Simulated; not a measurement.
# Barriers and T(E) in SiC/TaN

Aim: where the metal's Fermi level sits in the semiconductor's gap in SiC/TaN, and what the stack passes. The semiconductor is SiC zinc blende(111), undoped, with its far face capped by hydrogen, and the metal is TaN rock salt(111), with SiC wurtzite(0001) between them (whole bilayers). After relaxation the nearest pair at the metal is N–Si at 1.77 Å, along the normal. The common net has a side of 3.097 Å, which strains the semiconductor by +0.0 %, the layer between by +0.2 % and the metal by -0.9 %, against typed lattice constants near PBE's. The first steps treat the bulk crystals alone.

Program: an electronic-structure code. Level of theory: PBE DFT, plane waves, PAW files, in the first sound run; inputs show where later runs differ. Results are calculated unless marked as measured.

This is a report of a sequence of runs, with most program output left out.

**1. Starting point**

The structure is cubic, space group F-43m (No. 216). Conventional cell: a = 4.380 Å, b = 4.380 Å, c = 4.380 Å, α = 90.00°, β = 90.00°, γ = 90.00°. Nearest to Si lie 4 C at 1.90 Å. C has 4 Si at 1.90 Å nearest. Farther neighbours are not listed.

Coordinates:

```cif
data_structure
_symmetry_space_group_name_H-M 'F-43m'
_symmetry_Int_Tables_number 216
_cell_length_a 4.3799
_cell_length_b 4.3799
_cell_length_c 4.3799
_cell_angle_alpha 90.000
_cell_angle_beta 90.000
_cell_angle_gamma 90.000
_cell_volume 84.02
loop_
_atom_site_label
_atom_site_type_symbol
_atom_site_symmetry_multiplicity
_atom_site_Wyckoff_symbol
_atom_site_fract_x
_atom_site_fract_y
_atom_site_fract_z
_atom_site_occupancy
Si1 Si 4 a 0.00000 0.00000 0.00000 1
C1 C 4 c 0.25000 0.25000 0.25000 1
```

**2. Layer spacing of the electrode, electrode SiC zinc blende(111)**

The electrode is held to the junction's net and relaxed along the normal; its spacing is used for the ideal lead layers.

File input.yaml:

```yaml
crystal:
  lattice:
    - [3.097, 0.0, 0.0]
    - [-1.5485, 2.6820806755, 0.0]
    - [0.0, 0.0, 7.5866014998]
  atoms:
    - { symbol: Si, position: [0.0, 0.0, 0.0] }
    - { symbol: C, position: [0.0, 0.0, 0.25] }
    - { symbol: Si, position: [0.3333333333, 0.6666666667, 0.3333333333] }
    - { symbol: C, position: [0.3333333333, 0.6666666667, 0.5833333333] }
    - { symbol: Si, position: [0.6666666667, 0.3333333333, 0.6666666667] }
    - { symbol: C, position: [0.6666666667, 0.3333333333, 0.9166666667] }
kpoints:
  mp_grid: { grid: [12, 12, 4] }
scf:
  occupations: { method: fermi_dirac, width: 0.1 }
  max_iter: 150
hamiltonian:
  xc: pbe
relax:
  f_tol: 0.01
  max_steps: 40
  cell: { fix: [a, b, angles] }
```

Launch:

```console
dft run input.yaml --threads 4 --pin off --max-ram 10240MiB --backend cpu --events-out ev --progress --plain --runs-dir out
```

It took 5.5 s on 4 threads of Arm Neoverse V2, shared host; peak memory 0.42 GiB; 21 s of CPU time.

Little changed from the start: no atom moved by 0.005 Å and no cell edge by 0.1 %.

Numbers from this step:

```yaml
free_energy: -2661.4807 eV
fermi_energy: 10.07 eV
pressure: -0.01165 GPa
```

**3. Layer spacing of the electrode, electrode TaN rock salt(111)**

System of this step: TaN. Symmetry: R-3m, No. 166, trigonal system. Conventional cell: a = 3.097 Å, b = 3.097 Å, c = 7.704 Å, α = 90.00°, β = 90.00°, γ = 120.00°. Nearest to Ta lie 6 N at 2.20 Å. N has 6 Ta at 2.20 Å nearest. Farther neighbours and most contacts between anions are not listed.

input.yaml, the sections that differ from step 2:

```yaml
crystal:
  lattice:
    - [3.097, 0.0, 0.0]
    - [-1.5485, 2.6820806755, 0.0]
    - [0.0, 0.0, 7.7043809547]
  atoms:
    - { symbol: Ta, position: [0.0, 0.0, 0.0] }
    - { symbol: "N", position: [0.3333333333, 0.6666666667, 0.1666666667] }
    - { symbol: Ta, position: [0.6666666667, 0.3333333333, 0.3333333333] }
    - { symbol: "N", position: [0.0, 0.0, 0.5] }
    - { symbol: Ta, position: [0.3333333333, 0.6666666667, 0.6666666667] }
    - { symbol: "N", position: [0.6666666667, 0.3333333333, 0.8333333333] }
# kpoints, scf, hamiltonian, relax: as in step 2
```

It took 7 s on 4 threads; peak memory 0.45 GiB.

Step by step:

| step | energy less that of the first step (eV) | largest force component (eV/Å) | pressure (GPa) | volume (Å³) |
| --- | --- | --- | --- | --- |
| 1 | 0.0000 | 0.0000 | 3.47 | 64.00 |
| 2 | -0.0001 | 0.0000 | 1.82 | 64.30 |
| 3 | -0.0004 | 0.0000 | 2.18 | 64.24 |
| 4* | -0.0012 | 0.0000 | 2.20 | 64.24 |

Relaxation steps marked * repeat the geometry before them on a plane-wave basis chosen anew for their cell, so energy and pressure can jump there.

Forces are held to the 36 operations that the run works with; a distortion that breaks them can't arise in this run.

| conventional cell, symmetrised | before | after | change |
| --- | --- | --- | --- |
| a (Å) | 3.097 | 3.097 | -0.0 % |
| b (Å) | 3.097 | 3.097 | -0.0 % |
| c (Å) | 7.704 | 7.733 | +0.4 % |
| volume (Å³/atom) | 10.67 | 10.71 | +0.4 % |

The relaxed structure:

```xyz
6
Lattice="3.0970 0.0000 0.0000 -1.5485 2.6821 0.0000 0.0000 0.0000 7.7334" Properties=species:S:1:pos:R:3 pbc="T T T"
Ta    0.0000    0.0000    0.0000
N     0.0000    1.7881    1.2889
Ta    1.5485    0.8940    2.5778
N     0.0000    0.0000    3.8667
Ta    0.0000    1.7881    5.1556
N     1.5485    0.8940    6.4445
```

Numbers from this step:

| Quantity | Value |
| --- | --- |
| free energy | -30953.7841 eV |
| Fermi energy | 21.53 eV |
| pressure | 2.196 GPa |

**4. Relaxing the interfaces**

System of this step: SiC/TaN. The cell holds 20 atoms: 7 C, 7 Si, 3 N, 2 Ta and 1 H. Cell: a = 3.097 Å, b = 3.097 Å, c = 38.832 Å, α = 90.0°, β = 90.0°, γ = 120.0°. Vacuum lies along c.

The bonds at the contact set its dipole, and with it the barrier heights, so the interface is relaxed first in a short slab. The dipole correction removes the field between the unlike outer faces.

File input.yaml:

```yaml
crystal:
  lattice:
    - [3.097, 0.0, 0.0]
    - [-1.5485, 2.6820806755, 0.0]
    - [0.0, 0.0, 38.8317664898]
  atoms:
    - { symbol: C, position: [0.0, 0.0, 0.206016896] }
    - { symbol: Si, position: [0.33333333, 0.66666667, 0.2222978137] }
    - { symbol: C, position: [0.33333333, 0.66666667, 0.2711405666] }
    - { symbol: Si, position: [0.66666667, 0.33333333, 0.2874214842] }
    - { symbol: C, position: [0.66666667, 0.33333333, 0.3362642371] }
    - { symbol: Si, position: [0.0, 0.0, 0.3525451547] }
    - { symbol: C, position: [0.0, 0.0, 0.4019892098] }
    - { symbol: Si, position: [0.33333333, 0.66666667, 0.4180230182] }
    - { symbol: C, position: [0.33333333, 0.66666667, 0.4671672927] }
    - { symbol: Si, position: [0.0, 0.0, 0.4832011011] }
    - { symbol: C, position: [0.0, 0.0, 0.5323453756] }
    - { symbol: Si, position: [0.33333333, 0.66666667, 0.5483791841] }
    - { symbol: C, position: [0.33333333, 0.66666667, 0.5975234586] }
    - { symbol: Si, position: [0.0, 0.0, 0.613557267] }
    - { symbol: "N", position: [0.0, 0.0, 0.6617137164] }
    - { symbol: Ta, position: [0.33333333, 0.66666667, 0.6947810633] }
    - { symbol: "N", position: [0.66666667, 0.33333333, 0.7278484102] }
    - { symbol: Ta, position: [0.0, 0.0, 0.7609157571] }
    - { symbol: "N", position: [0.33333333, 0.66666667, 0.793983104] }
    - { symbol: H, position: [0.0, 0.0, 0.1776895728] }
kpoints:
  mp_grid: { grid: [8, 8, 1] }
scf:
  occupations: { method: fermi_dirac, width: 0.1 }
  max_iter: 150
hamiltonian:
  xc: pbe
efield:
  axis: 3
  dipole_correction: true
relax:
  f_tol: 0.04
  max_steps: 60
output:
  forces: true
```

Run time: 30 s. Hardware: 4 threads; peak memory 0.86 GiB; 1.9 min of CPU time.

Relaxation path:

| step | energy less that of the first step (eV) | largest force component (eV/Å) |
| --- | --- | --- |
| 1 | 0.0000 | 5.1363 |
| 2 | -1.0550 | 1.2086 |
| 3 | -1.1665 | 0.6887 |
| 4 | -1.1888 | 0.2185 |
| 5 | -1.1905 | 0.0666 |
| 6 | -1.1908 | 0.0122 |

Forces are held to the 6 operations that the run works with; a distortion that breaks them can't arise in this run.

The atoms that moved most (Å):

| atom | dx | dy | dz | length |
| --- | --- | --- | --- | --- |
| N19 | 0.000 | 0.000 | -0.418 | 0.418 |
| Ta16 | 0.000 | 0.000 | -0.140 | 0.140 |
| N17 | 0.000 | 0.000 | -0.130 | 0.130 |
| C1 | 0.000 | 0.000 | 0.092 | 0.092 |
| H20 | 0.000 | 0.000 | 0.086 | 0.086 |
| Si2 | 0.000 | 0.000 | 0.056 | 0.056 |
| N15 | 0.000 | 0.000 | -0.056 | 0.056 |
| C5 | 0.000 | 0.000 | 0.055 | 0.055 |

The relaxed structure:

```cif
data_structure
_symmetry_space_group_name_H-M 'P 1'
_symmetry_Int_Tables_number 1
_cell_length_a 3.0970
_cell_length_b 3.0970
_cell_length_c 38.8318
_cell_angle_alpha 90.000
_cell_angle_beta 90.000
_cell_angle_gamma 120.000
_cell_volume 322.55
loop_
_atom_site_label
_atom_site_type_symbol
_atom_site_fract_x
_atom_site_fract_y
_atom_site_fract_z
_atom_site_occupancy
C1 C 0.00000 0.00000 0.20839 1
Si2 Si 0.33333 0.66667 0.22374 1
C3 C 0.33333 0.66667 0.27255 1
Si4 Si 0.66667 0.33333 0.28883 1
C5 C 0.66667 0.33333 0.33769 1
Si6 Si 0.00000 0.00000 0.35389 1
C7 C 0.00000 0.00000 0.40277 1
Si8 Si 0.33333 0.66667 0.41908 1
C9 C 0.33333 0.66667 0.46811 1
Si10 Si 0.00000 0.00000 0.48439 1
C11 C 0.00000 0.00000 0.53341 1
Si12 Si 0.33333 0.66667 0.54974 1
C13 C 0.33333 0.66667 0.59880 1
Si14 Si 0.00000 0.00000 0.61480 1
N15 N 0.00000 0.00000 0.66028 1
Ta16 Ta 0.33333 0.66667 0.69119 1
N17 N 0.66667 0.33333 0.72449 1
Ta18 Ta 0.00000 0.00000 0.75953 1
N19 N 0.33333 0.66667 0.78323 1
H20 H 0.00000 0.00000 0.17991 1
```

Numbers from this step:

| Quantity | Value |
| --- | --- |
| free energy | -27247.3199 eV |
| Fermi energy | 6.530 eV |
| work function, upper face | 5.543 eV |
| work function, lower face | 2.356 eV |
| dipole moment | -0.1463 e·Å |
| dipole field | -0.08207 V/Å |

The largest force component on a free atom ends at 0.012 eV/Å. The work functions of the outer faces are 2.36 and 5.54 eV.

**5. T(E) from the semiconductor into the metal, atomic planes in the barrier 8, gap between the electrodes 11.9 Å**

This step: PBE DFT, plane waves, PAW files; ballistic transmission by layer matching between semi-infinite leads.

System of this step: SiC/TaN. The cell holds 37 atoms: 11 C, 11 Si, 7 N, 7 Ta and 1 H. Cell: a = 3.097 Å, b = 3.097 Å, c = 59.471 Å, α = 90.0°, β = 90.0°, γ = 120.0°. Regions: left electrode, 14 atoms (7 C and 7 Si); barrier, 8 atoms (4 C and 4 Si); right electrode, 14 atoms (7 N and 7 Ta). Vacuum lies along c.

The semiconductor is one lead and the metal the other. The lead's open channels mark its band edges against the Fermi level.

File input.yaml:

```yaml
crystal:
  lattice:
    - [3.097, 0.0, 0.0]
    - [-1.5485, 2.6820806755, 0.0]
    - [0.0, 0.0, 59.4707620985]
  atoms:
    - { symbol: C, position: [0.66666667, 0.33333333, 0.1362013822] }
    - { symbol: Si, position: [0.0, 0.0, 0.1468302915] }
    - { symbol: C, position: [0.0, 0.0, 0.1787209724] }
    - { symbol: Si, position: [0.33333333, 0.66666667, 0.1893498817] }
    - { symbol: C, position: [0.33333333, 0.66666667, 0.2212405625] }
    - { symbol: Si, position: [0.66666667, 0.33333333, 0.2318694718] }
    - { symbol: C, position: [0.66666667, 0.33333333, 0.2637601527] }
    - { symbol: Si, position: [0.0, 0.0, 0.274389062] }
    - { symbol: C, position: [0.0, 0.0, 0.3062797429] }
    - { symbol: Si, position: [0.33333333, 0.66666667, 0.3169086521] }
    - { symbol: C, position: [0.33333333, 0.66666667, 0.348799333] }
    - { symbol: Si, position: [0.66666667, 0.33333333, 0.3594282423] }
    - { symbol: C, position: [0.66666667, 0.33333333, 0.3913278778] }
    - { symbol: Si, position: [0.0, 0.0, 0.4019074678] }
    - { symbol: C, position: [0.0, 0.0, 0.4338246707] }
    - { symbol: Si, position: [0.33333333, 0.66666667, 0.4444743071] }
    - { symbol: C, position: [0.33333333, 0.66666667, 0.4764884595] }
    - { symbol: Si, position: [0.0, 0.0, 0.4871160482] }
    - { symbol: C, position: [0.0, 0.0, 0.5191295739] }
    - { symbol: Si, position: [0.33333333, 0.66666667, 0.5297877707] }
    - { symbol: C, position: [0.33333333, 0.66666667, 0.5618261769] }
    - { symbol: Si, position: [0.0, 0.0, 0.5722701998] }
    - { symbol: "N", position: [0.0, 0.0, 0.6019682065] }
    - { symbol: Ta, position: [0.33333333, 0.66666667, 0.6221494595] }
    - { symbol: "N", position: [0.66666667, 0.33333333, 0.6438930265] }
    - { symbol: Ta, position: [0.0, 0.0, 0.6655659424] }
    - { symbol: "N", position: [0.33333333, 0.66666667, 0.6872388584] }
    - { symbol: Ta, position: [0.66666667, 0.33333333, 0.7089117743] }
    - { symbol: "N", position: [0.0, 0.0, 0.7305846902] }
    - { symbol: Ta, position: [0.33333333, 0.66666667, 0.7522576062] }
    - { symbol: "N", position: [0.66666667, 0.33333333, 0.7739305221] }
    - { symbol: Ta, position: [0.0, 0.0, 0.795603438] }
    - { symbol: "N", position: [0.33333333, 0.66666667, 0.817276354] }
    - { symbol: Ta, position: [0.66666667, 0.33333333, 0.8389492699] }
    - { symbol: "N", position: [0.0, 0.0, 0.8606221858] }
    - { symbol: Ta, position: [0.33333333, 0.66666667, 0.8822951018] }
    - { symbol: H, position: [0.66666667, 0.33333333, 0.1177048982] }
kpoints:
  mp_grid: { grid: [12, 12, 1] }
scf:
  occupations: { method: fermi_dirac, width: 0.1 }
  max_iter: 150
hamiltonian:
  xc: pbe
efield:
  axis: 3
  dipole_correction: true
output:
  transmission:
    kmesh: [18, 18]
    e_range: [-2.5, 2.5]
    de: 0.05
    leads: [[5, 7], [29, 31]]
  dos: { projected: true, e_range: [-6, 5], de: 0.05 }
  write_potential: true
  write_density: true
  volumetric_format: npy
  elf: true
```

Wall time 2.8 min (4 threads); peak memory 2.6 GiB.

This run has no spin polarisation although its electron count is odd.

Numbers from this step:

| Item | Value |
| --- | --- |
| free energy | -81999.1746 eV |
| Fermi energy | 10.71 eV |
| level to which the leads are filled | 0 eV from the Fermi level |
| transmission at the Fermi level (a spin, zone mean) | 8.51e-5 |
| channels of the lower lead | 0.009259 |
| channels of the upper lead | 1.741 |
| potential step in the lower lead | 65.5 meV |
| potential step in the upper lead | 67.5 meV |

One spin. The transmission, zone mean by energy, zero at the Fermi level:

| energy (eV) | transmission, zone mean |
| --- | --- |
| -2.400 | 0.0405 |
| -2.200 | 0.0297 |
| -2.000 | 0.0211 |
| -1.800 | 0.0120 |
| -1.600 | 0.00386 |
| -1.400 | 0 |
| -1.200 | 0 |
| -1.000 | 0 |
| -0.800 | 0 |
| -0.600 | 0 |
| -0.400 | 0 |
| -0.200 | 0 |
| 0.000 | 8.5e-5 |
| 0.200 | 5.6e-4 |
| 0.400 | 7.4e-4 |
| 0.600 | 0.00108 |
| 0.800 | 1.0e-3 |
| 1.000 | 0.00196 |
| 1.200 | 0.00183 |
| 1.400 | 0.00454 |
| 1.600 | 0.0159 |
| 1.800 | 0.0435 |
| 2.000 | 0.146 |
| 2.050 | 0.153 |
| 2.200 | 0.140 |
| 2.300 | 0.222 |
| 2.400 | 0.184 |

One spin. Open channels, zone mean against energy, zero at the Fermi level:

| energy (eV) | lower lead | upper lead |
| --- | --- | --- |
| -2.400 | 0.972 | 0.880 |
| -2.200 | 0.676 | 1.01 |
| -2.000 | 0.472 | 1.07 |
| -1.800 | 0.306 | 1.15 |
| -1.600 | 0.157 | 1.26 |
| -1.400 | 0 | 1.39 |
| -1.200 | 0 | 1.44 |
| -1.000 | 0 | 1.48 |
| -0.800 | 0 | 1.59 |
| -0.600 | 0 | 1.74 |
| -0.400 | 0 | 1.76 |
| -0.200 | 0 | 1.83 |
| 0.000 | 0.00926 | 1.74 |
| 0.200 | 0.0648 | 1.80 |
| 0.400 | 0.102 | 1.90 |
| 0.600 | 0.139 | 1.97 |
| 0.800 | 0.176 | 2.21 |
| 1.000 | 0.231 | 2.17 |
| 1.200 | 0.306 | 2.41 |
| 1.400 | 0.343 | 2.60 |
| 1.600 | 0.472 | 2.73 |
| 1.800 | 0.528 | 2.89 |
| 2.000 | 0.602 | 2.55 |
| 2.200 | 0.639 | 2.59 |
| 2.400 | 0.769 | 2.43 |

Transmission over k1 and k2. At 0.0000 eV from the Fermi level.

Ten even steps from '_' (0.00 × 1e-3) to '@' (9.19 × 1e-3):
```
____________________________________
____________________________________
____________________________________
____________________________________
____________________________________
____________________________________
____________________________________
____________________________________
@@__________________________________
____________________________________
____________________________________
____________________________________
____________________________________
____________________________________
____________________________________
____________________________________
____________________________________
@@________________@@________________
```
Columns: k1 (b1) from -0.5 to 0.444; rows upwards: k2 (b2) from -0.5 to 0.444.

Projected DOS an atom over height of the atomic layer and energy from the Fermi level. Layers: H C Si C Si C Si C Si C Si C Si C Si C Si C Si C Si C Si N Ta N Ta N Ta N Ta N Ta N Ta N Ta; projections on atoms miss part of the total, and the computed bands can run out at the top of the range; a column is the mean of 3 neighbouring layers, the last of those left over.

Ten even steps from '0' (0.00 states/eV) to '9' (1.82 states/eV), each cell a mean:
```
1110101122324
1111111122225
1111112122224
1111211153524
0000011153538
0000011164647
0000000053639
0000000042438
0000000031325
0000000031224
0000000021217
0000000021218
0000000011105
0101000011115
1212110011113
1323221200001
1323232310001
1323232310000
1323232310000
1323232310000
1212221212110
2112121223231
```
Columns: height of the atomic layer (Å) from 7.94 to 52.5 (not evenly spaced); rows upwards: energy from the Fermi level (eV) from -6 to 5.

Electrostatic potential energy in the ca plane at fractional y = 0.333, with atoms of C and Si and N and Ta and H within 0.2 Å of it. With pseudopotentials it is smooth inside the atoms' cores, unlike the true potential.

Ten even steps from '0' (-42 eV) to '9' (13 eV), each cell a mean:
```
99999999999999999999999999988887888889986334
99999999999999999999999999999840279999862000
99999999999999999999999999999810069999861000
99999999999999999999999999999851378999873001
99999989999998999999899999887888888789986445
89998878999887899988789998766789876678898888
89998778999877899987789998755689875568899989
89998888999888899988889999866789876678888778
```
Columns run along c (16.0 Å, from fractional 0.45 to 0.72 of the cell; values clipped at the 3rd and 97th percentile), rows up along a (3.1 Å). Atoms in or near the plane, at fractional coordinates: N at (0.64, 0.67), Ta at (0.71, 0.67).

ELF in the ca plane at fractional y = 0.333, with atoms of C and Si and N and Ta and H within 0.2 Å of it. It is the smooth field of the valence electrons, not physical close to the nuclei.

Ten even steps from '0' (0.02) to '9' (0.92), each cell a mean:
```
21124542113454211345411133211368742112322564
00000110000111000011100001113686774222126657
00000000000000000000000000124771485222137316
00001110000111000011100001113686774222225767
21235652123564212356421233211257731112322453
43468984346897434789732465222223212213553112
53579985357998435899843576323212124313664223
42468974246897424689732465222124312213542111
```
Columns run along c (16.0 Å, from fractional 0.45 to 0.72 of the cell), rows up along a (3.1 Å). Atoms in or near the plane, at fractional coordinates: N at (0.64, 0.67), Ta at (0.71, 0.67).

Valence density in the ca plane at fractional y = 0.333, with atoms of C and Si and N and Ta and H within 0.2 Å of it. It is the smooth field of the valence electrons, not physical close to the nuclei.

Ten even steps from '0' (0.0 e/Å³) to '9' (1.8 e/Å³), each cell a mean:
```
00000000000000000001134421001111000122211234
00000000000000000014579841000000000111113479
00000000000000000028999841000000000110013699
00000000000000000013468731000000000111112468
00000000000000000000124421001111000122211134
00000000000000000000011211112332111122110012
00000000000000000000001111112443111222100001
00000000000000000000012211112332111122110012
```
Columns run along c (16.0 Å, from fractional 0.00 to 0.27 of the cell), rows up along a (3.1 Å). Atoms in or near the plane, at fractional coordinates: C at (0.14, 0.67), Si at (0.23, 0.67), C at (0.26, 0.67), H at (0.12, 0.67).

The semiconductor's channels close between -1.45 and -0.05 eV. In the worse lead the potential repeats within 68 meV, which the program flags as too much for a lead, so the metal lead, which has this step, is on the short side. At one or more of this run's solves the program warned of density in the dipole ramp over its bound, where dipole, forces and levels can be off.

(Continued in part 2 of 3.)

[Logs are printed without paths, hosts, clocks, repeated set-up lines and the standing remarks that a program may print on its own settings, such as how far it seeks lower states.]

[Hosts, paths, dates, database ids (printed as entryN), source tags and the programs' standing remarks are cut or masked in the printed files.]
